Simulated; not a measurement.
# What other settings do to the phonons of BeSi (built on the sites of a database entry of BaSi)

Wanted: the effect of changed and faulty phonon settings on BeSi (built on the sites of a database entry of BaSi).

Main program and level: unnamed code; DFT PBEsol, scalar-relativistic, plane waves, PAW.

This is a report of a sequence of runs, with most program output left out.

The structure was built from a prototype and need not be the compound's stable phase.

### Step 1. The structure

It takes space group Cmcm (No. 63, orthorhombic). The conventional cell has a = 3.355 Å, b = 8.007 Å, c = 3.413 Å, α = 90.00°, β = 90.00°, γ = 90.00°. Nearest to Be lie 2 Be at 2.12 Å and 7 Si at 2.30 to 2.44 Å. Si has 7 Be at 2.30 to 2.44 Å nearest. Farther neighbours are not listed.

### Step 2. Modes at Γ

The cell comes from relaxations at this level that are not shown. The zone centre comes first: it holds the modes that light can see, as far as symmetry allows. No field response is asked, since the mesh shows no gap.

input.yaml reads:

```yaml
crystal:
  lattice:
    - [1.6777020349, -4.0037185902, 0.0]
    - [1.6777020349, 4.0037185902, 0.0]
    - [0.0, 0.0, 3.4132788551]
  atoms:
    - { symbol: Be, position: [0.9219348667, 0.0780651333, 0.25] }
    - { symbol: Be, position: [0.0780651333, 0.9219348667, 0.75] }
    - { symbol: Si, position: [0.6346908831, 0.3653091169, 0.25] }
    - { symbol: Si, position: [0.3653091169, 0.6346908831, 0.75] }
kpoints:
  mp_grid: { grid: [12, 12, 12] }
hamiltonian:
  xc: pbesol
scf:
  occupations: { method: methfessel_paxton, width: 0.15 }
output:
  eigenvalues: true
phonons:
  method: dfpt
```

Launch:

```bash
dft run input.yaml --threads 8 --pin off --max-ram 14336MiB --backend cpu --events-out ev --progress --plain --runs-dir out
```

Wall time 12 s (8 threads of Arm Neoverse V1, shared host); peak memory 0.81 GiB.

Numbers from this step:

```
volume per atom                                         : 11.46 Å³
gap on the k-mesh                                       : 0 eV
sum-rule residual before enforcement                    : 7.62e-5 eV/Å²
point group                                             : mmm
highest optical mode at the zone centre (no LO-TO term) : 597.6 cm⁻¹
lowest optical zone-centre mode                         : 184.8 cm⁻¹
```

Patterns of degenerate modes are one choice out of their space. The modes at Γ (shares of kinetic energy by element, %):

```csv
mode,frequency (cm⁻¹),symmetry,Be %,Si %
1,0.0,acoustic,24,76
2,0.0,acoustic,24,76
3,0.0,acoustic,24,76
4,184.8,B3g,2,98
5,186.6,B1g,1,99
6,236.9,Ag,9,91
7,321.0,B1u,76,24
8,388.2,B1g,99,1
9,423.0,B3u,76,24
10,453.8,B2u,76,24
11,577.8,B3g,98,2
12,597.6,Ag,91,9
```

Displacements in mode 4 (184.8 cm⁻¹), the largest set to 1:
```
Be1  0.00  0.00  0.25
Be2  0.00  0.00 -0.25
Si3  0.00  0.00 -1.00
Si4  0.00  0.00  1.00
```

Displacements in mode 12 (597.6 cm⁻¹), the largest set to 1:
```
Be1  0.00  1.00  0.00
Be2  0.00 -1.00  0.00
Si3  0.00 -0.17  0.00
Si4  0.00  0.17  0.00
```

Before it was imposed, the acoustic sum rule was missed by 7.6e-5 eV/Å². Small misses are needed for a sound result but don't prove that mesh and cutoff are converged. The lowest optical mode is real, 185 cm⁻¹.

### Step 3. Phonons on a q mesh

Stability and thermal properties need the whole zone. Linear response on a 4×4×4 q mesh gives force constants as far as a supercell of that size would.

input.yaml: that of step 2 with these lines changed.

```diff
@@ -20 +20,10 @@
   method: dfpt
+  qmesh: [4, 4, 4]
+  temperatures: { t_max: 1000, t_step: 50 }
+  qpath:
+    path:
+      - [[0.0, 0.0, 0.0], [-0.5, 0.5, 0.0], [-0.29389778, 0.70610222, 0.0]]
+      - [[0.29389778, 0.29389778, 0.0], [0.0, 0.0, 0.0], [0.0, 0.0, 0.5], [0.29389778, 0.29389778, 0.5]]
+      - [[-0.29389778, 0.70610222, 0.5], [-0.5, 0.5, 0.5], [-0.5, 0.5, 0.0]]
+      - [[0.0, 0.0, 0.0], [0.0, 0.5, 0.0], [0.0, 0.5, 0.5], [0.0, 0.0, 0.5], [-0.5, 0.5, 0.5]]
+    npoints: 10
```

Run time: 7.7 min. Hardware: 8 threads; peak memory 2.1 GiB; 58 min of CPU time.

This step gave:

- lowest frequency on the path: -6.495 cm⁻¹
- highest frequency on the path or at a solved wavevector: 621.2 cm⁻¹
- lowest mode on the q mesh (acoustic modes at Γ apart): 42.16 cm⁻¹

Frequencies (cm⁻¹) solved at each irreducible wavevector; negative means imaginary. Frequencies by wavevector, by row:

```
q in reciprocal lattice units  star  mode 1  mode 2  mode 3  mode 4  mode 10  mode 11  mode 12
                        0 0 0     1       0       0       0   184.8    453.8    577.8    597.6
                     0 0 0.25     2    69.5    96.2     151   184.6    448.7    592.7    596.7
                     0 0 -0.5     1   146.9   146.9   168.4   168.4    434.6    598.2    598.2
                     0 0.25 0     4      96      96   173.1   198.2    459.9    576.9    601.1
                  0 0.25 0.25     8   104.4     138   161.2   194.6      448    573.9    607.1
                  0 0.25 -0.5     4   148.9   148.9   180.3   180.3    433.2    598.1    598.1
                     0 -0.5 0     2   119.1   120.2   191.6   201.5    469.7    556.7    603.4
                  0 -0.5 0.25     4    95.5   150.9     175   203.8    461.5    564.7    621.2
                  0 -0.5 -0.5     2   143.1   143.1   167.4   167.4    425.5    598.8    598.8
                  0.25 0.25 0     2   112.7   123.2   154.8   221.1    464.5    556.4    605.8
               0.25 0.25 0.25     4   126.8   147.3     172   193.7    444.9    565.2      618
               0.25 0.25 -0.5     2   138.9   138.9   145.3   145.3    415.5    595.2    595.2
                  0.25 -0.5 0     4    93.5   136.7   189.2   217.1    462.9    536.8    590.6
               0.25 -0.5 0.25     8   147.2   159.5   180.8   196.5    438.1    554.4    610.3
               0.25 -0.5 -0.5     4   165.1   165.1   179.4   179.4    415.7    603.7    603.7
                 0.25 -0.25 0     2    42.2    52.2   177.4     183      437    563.2    576.8
              0.25 -0.25 0.25     4    81.3   115.2   180.3   187.9    434.4    562.5    605.3
              0.25 -0.25 -0.5     2   130.9   130.9   145.8   145.8    395.4    601.1    601.1
                  -0.5 -0.5 0     1    56.2      61   202.4   205.2    412.1    517.4    568.1
               -0.5 -0.5 0.25     2    67.2   156.5   198.2   198.6    398.8    551.3      598
               -0.5 -0.5 -0.5     1   111.5   111.5   163.8   163.8      390    598.1    598.1
```

Symmetry leaves 21 wavevectors to solve. The lowest mode among them, the acoustic zeros apart, lies at q = (0.25, -0.25, 0) and is real, 42.2 cm⁻¹. Between them the interpolated path dips to 6i cm⁻¹.

### Step 4. Test: Raman by displacements

The change under test: Raman by displacements. Against the base run the input also has a cap on SCF iterations.

input.yaml, the sections that differ from step 3:

```yaml
scf:
  occupations: { method: methfessel_paxton, width: 0.15 }
  max_iter: 50
phonons:
  method: fd
  supercell: [1, 1, 1]
  raman: true
# crystal, kpoints, hamiltonian, output: as in step 3
```

The job ended after 0.02 s (8 threads; peak memory 0.031 GiB).

The input was rejected at the start.

The program's message: “Error: invalid value for `phonons.raman`: set with method: fd — Raman tensors are formed of the response to a field inside a basis, which finite displacements do not solve; remove raman or use method: …”

The fault put into the input: Raman tensors asked of finite displacements.

### Step 5. Test: a typed displacement of 0.0005 Å

The change under test: a typed displacement of 0.0005 Å. A short step drowns in force noise and a long one picks up anharmonic terms. Against the base run the input also has finite displacements, to which this key belongs, in place of linear response, in the unit cell.

input.yaml: that of step 4 with these lines changed.

```diff
@@ -16,3 +16,2 @@
   occupations: { method: methfessel_paxton, width: 0.15 }
-  max_iter: 50
 output:
@@ -22,2 +21,2 @@
   supercell: [1, 1, 1]
-  raman: true
+  amplitude: 0.0005
```

The job ended after 21 s (8 threads; peak memory 0.7 GiB; 2.6 min of CPU time).

Numbers from this step:

- sum-rule residual before enforcement: 8.35e-5 eV/Å²

Patterns of degenerate modes are one choice out of their space. Modes at Γ, with each element's share of the kinetic energy:

```csv
mode,frequency (cm⁻¹),symmetry,Be %,Si %
1,0.0,acoustic,24,76
2,0.0,acoustic,24,76
3,0.0,acoustic,24,76
4,184.8,B3g,2,98
5,186.6,B1g,1,99
6,237.0,Ag,9,91
7,321.0,B1u,76,24
8,388.2,B1g,99,1
9,423.0,B3u,76,24
10,453.8,B2u,76,24
11,577.8,B3g,98,2
12,597.6,Ag,91,9
```

With finite displacements and a typed displacement of 0.0005 Å in place of linear response, the modes at Γ move by less than 0.1 cm⁻¹.

### Step 6. Results

```
highest optical mode at the zone centre (no LO-TO term), base                             : 598 cm⁻¹
lowest optical zone-centre mode, base                                                     : 185 cm⁻¹
highest optical mode at the zone centre (no LO-TO term), a typed displacement of 0.0005 Å : 598 cm⁻¹
lowest optical zone-centre mode, a typed displacement of 0.0005 Å                         : 185 cm⁻¹
```

What this shows: With Raman by displacements the run was refused at the start: Raman tensors asked of finite displacements. With finite displacements and a typed displacement of 0.0005 Å in place of linear response, the modes at Γ move by less than 0.1 cm⁻¹. With no gap, or one that is small against the smearing, the frequencies hang on the k mesh and the smearing, most of all near Kohn anomalies. The starting cell was built on a prototype and not taken from a measurement, so the phase need not exist. These are harmonic frequencies at zero temperature: anharmonic shifts, linewidths and thermal expansion are left out.

[Logs are printed without paths, hosts, clocks, repeated set-up lines and the standing remarks that a program may print on its own settings, such as how far it seeks lower states.]

[Hosts, paths, dates, database ids (printed as entryN), source tags and the programs' standing remarks are cut or masked in the printed files.]
